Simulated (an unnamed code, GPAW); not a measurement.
# Screening of a field by 1T-BiTeI monolayer, part 2 of 3

Wanted: the out-of-plane polarisability of 1T-BiTeI monolayer.

GPAW 26.7.0 and the unnamed code; unnamed-code plane waves; layer without images along its normal, relaxation of atoms and in-plane cell (the session's first sound run).

So far. Step 2 (Relaxing the atoms): The relaxation lowered the energy of the cell by 0.503 eV.

**3. The slab's potential**

With the geometry fixed, the planar mean of the potential gives the vacuum level on each side.

This step: GPAW, PAW setups; slab in vacuum (GPAW 26.7.0).

The cell differs from the one that the last finished run ended in (c 30.251 → 21.774 Å).

run.py

```python
import json
import numpy as np
from ase import Atoms
from gpaw import GPAW, PW

slab = Atoms(
    ['I', 'Bi', 'Te'],
    positions=[
        [2.21007, 1.27598, 9.00000],
        [-0.00000, 0.00000, 11.06906],
        [-0.00000, 2.55197, 12.77454]],
    cell=[[4.42014, 0.0, -0.0], [-2.21007, 3.82795, -0.0], [-0.0, -0.0, 21.7745]],
    pbc=[True, True, False])

slab.calc = GPAW(mode=PW(400), xc='PBE', kpts={'size': (9, 9, 1), 'gamma': True},
                 occupations={'name': 'fermi-dirac', 'width': 0.05}, nbands='140%',
                 convergence={'density': 1e-05}, maxiter=200,
                 poissonsolver={'dipolelayer': 'xy'},
                 symmetry={'tolerance': 1e-3}, txt='slab.txt')
result = {}
energy = slab.get_potential_energy()
fermi = slab.calc.get_fermi_level()
v = slab.calc.get_electrostatic_potential().mean((0, 1)) - fermi
n = slab.calc.get_pseudo_density().mean((0, 1))
L = slab.cell[2, 2]
z = np.arange(len(v)) * L / len(v)
low, high = slab.positions[:, 2].min(), slab.positions[:, 2].max()
below, above = np.interp([low - 6.8, high + 6.8], z, v)
slopes = [np.interp(x, z, np.gradient(v, z)) for x in (low - 6.8, high + 6.8)]
eps = np.array([[slab.calc.get_eigenvalues(k, s) for k in range(len(slab.calc.get_ibz_k_points()))]
                for s in range(slab.calc.get_number_of_spins())]) - fermi
top, bottom = eps[eps < 0].max(), eps[eps > 0].min()
dipole = slab.get_dipole_moment()[2]
print(f'energy {energy:.4f} eV, Fermi level {fermi:.4f} eV, dipole {dipole:.5f} e A')
print(f'potential 6.8 A off the faces, from the Fermi level: lower {below:.4f} eV, upper {above:.4f} eV')
print(f'slope of the potential there: lower {slopes[0]:.5f}, upper {slopes[1]:.5f} eV/A')
print(f'nearest levels on the mesh: {top:.4f} and {bottom:.4f} eV')
print('magnetic moment', round(slab.get_magnetic_moment(), 3))
result.update(energy=energy, fermi=fermi, dipole=dipole, below=below, above=above, slopes=slopes, edges=[top, bottom],
              z=z.tolist(), v=v.tolist(), n=n.tolist(), positions=slab.positions.tolist(),
              forces=slab.get_forces(apply_constraint=False).tolist(), moments=slab.get_magnetic_moments().tolist())
json.dump(result, open('result.json', 'w'))
```

Command:

```
OMP_NUM_THREADS=1 OPENBLAS_NUM_THREADS=1 python run.py
```

What it wrote:

```text
energy -10.4234 eV, Fermi level -2.0522 eV, dipole 0.03412 e A
potential 6.8 A off the faces, from the Fermi level: lower 5.2146 eV, upper 4.8479 eV
slope of the potential there: lower 0.00004, upper 0.00004 eV/A
nearest levels on the mesh: -0.8118 and 0.7018 eV
magnetic moment 0.0
```

This step gave:

- dipole along the normal: 0.03412 e·Å
- levels nearest the Fermi level on the mesh: -0.8118, 0.7018 eV from the Fermi level
- upper work function: 4.848 eV
- lower work function: 5.215 eV
- upper ionisation energy: 5.660 eV

Table of electrostatic potential energy of an electron (without an applied field's), less the Fermi level, planar mean by z:

```
z (Å)  electrostatic potential energy of an electron (without an applied field's), less the Fermi level, planar mean (eV)
    0                                                                                                                5.03
    1                                                                                                                5.21
    2                                                                                                                5.21
    3                                                                                                                5.21
    4                                                                                                                5.21
    5                                                                                                                5.21
    6                                                                                                                5.21
    7                                                                                                                5.09
    8                                                                                                                2.82
    9                                                                                                               -11.9
   10                                                                                                              -0.382
   11                                                                                                               -12.5
   12                                                                                                               -3.77
   13                                                                                                               -9.64
   14                                                                                                                3.44
   15                                                                                                                4.76
   16                                                                                                                4.84
   17                                                                                                                4.85
   18                                                                                                                4.85
   19                                                                                                                4.85
   20                                                                                                                4.85
   21                                                                                                                4.85
```

The pseudo valence density, planar mean oscillates, so the rows of the table below give means over windows of 1 Å about each position, cut where the curve ends. Its maxima inside the range that stand out by 2 % of the span (Å: e/Å³): 8.5: 0.229, 9.5: 0.252, 11.0: 0.847, 13.3: 0.197. Its minima: 8.9: 0.119, 10.2: 0.191, 12.9: 0.0845.

Table of pseudo valence density, planar mean by z; means over each step:

```
z (Å)  pseudo valence density, planar mean (e/Å³)
    5                                      2.4e-5
    6                                      4.7e-4
    7                                     0.00908
    8                                       0.115
    9                                       0.179
   10                                       0.222
   11                                       0.624
   12                                       0.283
   13                                       0.146
   14                                      0.0702
   15                                     0.00529
   16                                      3.3e-4
   17                                      2.1e-5
```

The layer is gapped, so the Fermi level lies somewhere inside the gap, set by smearing and numerics, and these work functions are no property of the material; the band edges below the vacuum level are. The potential is flat to 4.0e-5 eV/Å where it is read, so the vacuum is wide enough. The geometry is the other program's minimum; here the largest force on a free atom is 0.012 eV/Å.

**4. In a field**

A uniform field along the normal polarises the slab; the atoms stay fixed, so this is the electronic response alone.

run.py, as its differences from that of step 3:

```diff
@@ -4,2 +4,3 @@
 from gpaw import GPAW, PW
+from gpaw.external import ConstantElectricField
 
@@ -18,2 +19,3 @@
                  poissonsolver={'dipolelayer': 'xy'},
+                 external=ConstantElectricField(-0.2, [0, 0, 1]),
                  symmetry={'tolerance': 1e-3}, txt='slab.txt')
```

What it wrote:

```text
energy -10.4278 eV, Fermi level -2.0670 eV, dipole -0.07850 e A
potential 6.8 A off the faces, from the Fermi level: lower 4.6309 eV, upper 5.4708 eV
slope of the potential there: lower -0.00008, upper -0.00009 eV/A
nearest levels on the mesh: -0.8166 and 0.7069 eV
magnetic moment 0.0
```

This step gave:

```yaml
dipole_along_the_normal: -0.07850 e·Å
levels_nearest_the_fermi_level_on_the_mesh: -0.8166, 0.7069 eV from the Fermi level
potential_below_the_slab_the_applied_field_s_own_ramp_left_out: 4.631 eV from the Fermi level
potential_above_the_slab_the_applied_field_s_own_ramp_left_out: 5.471 eV from the Fermi level
```

Electrostatic potential energy of an electron (without an applied field's), less the Fermi level, planar mean against z:

z (Å), electrostatic potential energy of an electron (without an applied field's), less the Fermi level, planar mean (eV) and a bar from the least value:
```
        0        5.1 #############################
        1        4.6 #############################
        2        4.6 #############################
        3        4.6 #############################
        4        4.6 #############################
        5        4.6 #############################
        6        4.6 #############################
        7        4.5 ############################
        8        2.3 #########################
        9      -12.3 
       10       -0.5 ####################
       11      -12.5 
       12       -3.6 ###############
       13       -9.2 #####
       14        4.0 ############################
       15        5.4 ##############################
       16        5.5 ##############################
       17        5.5 ##############################
       18        5.5 ##############################
       19        5.5 ##############################
       20        5.5 ##############################
       21        5.5 ##############################
```

The dipole is now -0.0785 e Å, against 0.034 in the run without a field.

**5. Field on**

run.py, as its differences from that of step 4:

```diff
@@ -19,3 +19,3 @@
                  poissonsolver={'dipolelayer': 'xy'},
-                 external=ConstantElectricField(-0.2, [0, 0, 1]),
+                 external=ConstantElectricField(-0.1, [0, 0, 1]),
                  symmetry={'tolerance': 1e-3}, txt='slab.txt')
```

What it wrote:

```text
energy -10.4228 eV, Fermi level -2.0589 eV, dipole -0.02208 e A
potential 6.8 A off the faces, from the Fermi level: lower 4.9219 eV, upper 5.1582 eV
slope of the potential there: lower -0.00002, upper -0.00002 eV/A
nearest levels on the mesh: -0.8144 and 0.7042 eV
magnetic moment 0.0
```

This step gave:

| Property | Result |
| --- | --- |
| dipole along the normal | -0.02208 e·Å |
| levels nearest the Fermi level on the mesh | -0.8144, 0.7042 eV from the Fermi level |
| potential below the slab, the applied field's own ramp left out | 4.922 eV from the Fermi level |
| potential above the slab, the applied field's own ramp left out | 5.158 eV from the Fermi level |

Electrostatic potential energy of an electron (without an applied field's), less the Fermi level, planar mean against z:

z (Å), electrostatic potential energy of an electron (without an applied field's), less the Fermi level, planar mean (eV) and a bar from the least value:
```
        0        5.0 ##############################
        1        4.9 ##############################
        2        4.9 ##############################
        3        4.9 ##############################
        4        4.9 ##############################
        5        4.9 ##############################
        6        4.9 ##############################
        7        4.8 #############################
        8        2.6 ##########################
        9      -12.1 #
       10       -0.5 ####################
       11      -12.5 
       12       -3.7 ###############
       13       -9.4 #####
       14        3.7 ############################
       15        5.1 ##############################
       16        5.2 ##############################
       17        5.2 ##############################
       18        5.2 ##############################
       19        5.2 ##############################
       20        5.2 ##############################
       21        5.2 ##############################
```

The dipole is now -0.0221 e Å, against 0.034 in the run without a field.

**6. In a field**

run.py, as its differences from that of step 5:

```diff
@@ -19,3 +19,3 @@
                  poissonsolver={'dipolelayer': 'xy'},
-                 external=ConstantElectricField(-0.1, [0, 0, 1]),
+                 external=ConstantElectricField(-0.05, [0, 0, 1]),
                  symmetry={'tolerance': 1e-3}, txt='slab.txt')
```

What it wrote:

```text
energy -10.4224 eV, Fermi level -2.0552 eV, dipole 0.00611 e A
potential 6.8 A off the faces, from the Fermi level: lower 5.0679 eV, upper 5.0026 eV
slope of the potential there: lower 0.00001, upper 0.00001 eV/A
nearest levels on the mesh: -0.8133 and 0.7028 eV
magnetic moment 0.0
```

Table of electrostatic potential energy of an electron (without an applied field's), less the Fermi level, planar mean by z:

```
z (Å)  electrostatic potential energy of an electron (without an applied field's), less the Fermi level, planar mean (eV)
    0                                                                                                                5.04
    1                                                                                                                5.07
    2                                                                                                                5.07
    3                                                                                                                5.07
    4                                                                                                                5.07
    5                                                                                                                5.07
    6                                                                                                                5.06
    7                                                                                                                4.95
    8                                                                                                                2.69
    9                                                                                                               -12.0
   10                                                                                                              -0.424
   11                                                                                                               -12.5
   12                                                                                                               -3.72
   13                                                                                                               -9.54
   14                                                                                                                3.58
   15                                                                                                                4.91
   16                                                                                                                5.00
   17                                                                                                                5.00
   18                                                                                                                5.00
   19                                                                                                                5.00
   20                                                                                                                5.00
   21                                                                                                                5.00
```

**7. Field on**

run.py, as its differences from that of step 6:

```diff
@@ -19,3 +19,3 @@
                  poissonsolver={'dipolelayer': 'xy'},
-                 external=ConstantElectricField(-0.05, [0, 0, 1]),
+                 external=ConstantElectricField(0.05, [0, 0, 1]),
                  symmetry={'tolerance': 1e-3}, txt='slab.txt')
```

What it wrote:

```text
energy -10.4258 eV, Fermi level -2.0488 eV, dipole 0.06246 e A
potential 6.8 A off the faces, from the Fermi level: lower 5.3611 eV, upper 4.6928 eV
slope of the potential there: lower 0.00007, upper 0.00007 eV/A
nearest levels on the mesh: -0.8109 and 0.7001 eV
magnetic moment 0.0
```

**8. In a field**

run.py, as its differences from that of step 7:

```diff
@@ -19,3 +19,3 @@
                  poissonsolver={'dipolelayer': 'xy'},
-                 external=ConstantElectricField(0.05, [0, 0, 1]),
+                 external=ConstantElectricField(0.1, [0, 0, 1]),
                  symmetry={'tolerance': 1e-3}, txt='slab.txt')
```

What it wrote:

```text
energy -10.4297 eV, Fermi level -2.0458 eV, dipole 0.09061 e A
potential 6.8 A off the faces, from the Fermi level: lower 5.5080 eV, upper 4.5385 eV
slope of the potential there: lower 0.00010, upper 0.00010 eV/A
nearest levels on the mesh: -0.8097 and 0.6986 eV
magnetic moment 0.0
```

The dipole is now 0.0906 e Å, against 0.034 in the run without a field.

(Part 2 of 3 ends here.)

[Logs are printed without paths, hosts, clocks, repeated set-up lines and the standing remarks that a program may print on its own settings, such as how far it seeks lower states.]

[Hosts, paths, dates, database ids (printed as entryN), source tags and the programs' standing remarks are cut or masked in the printed files.]
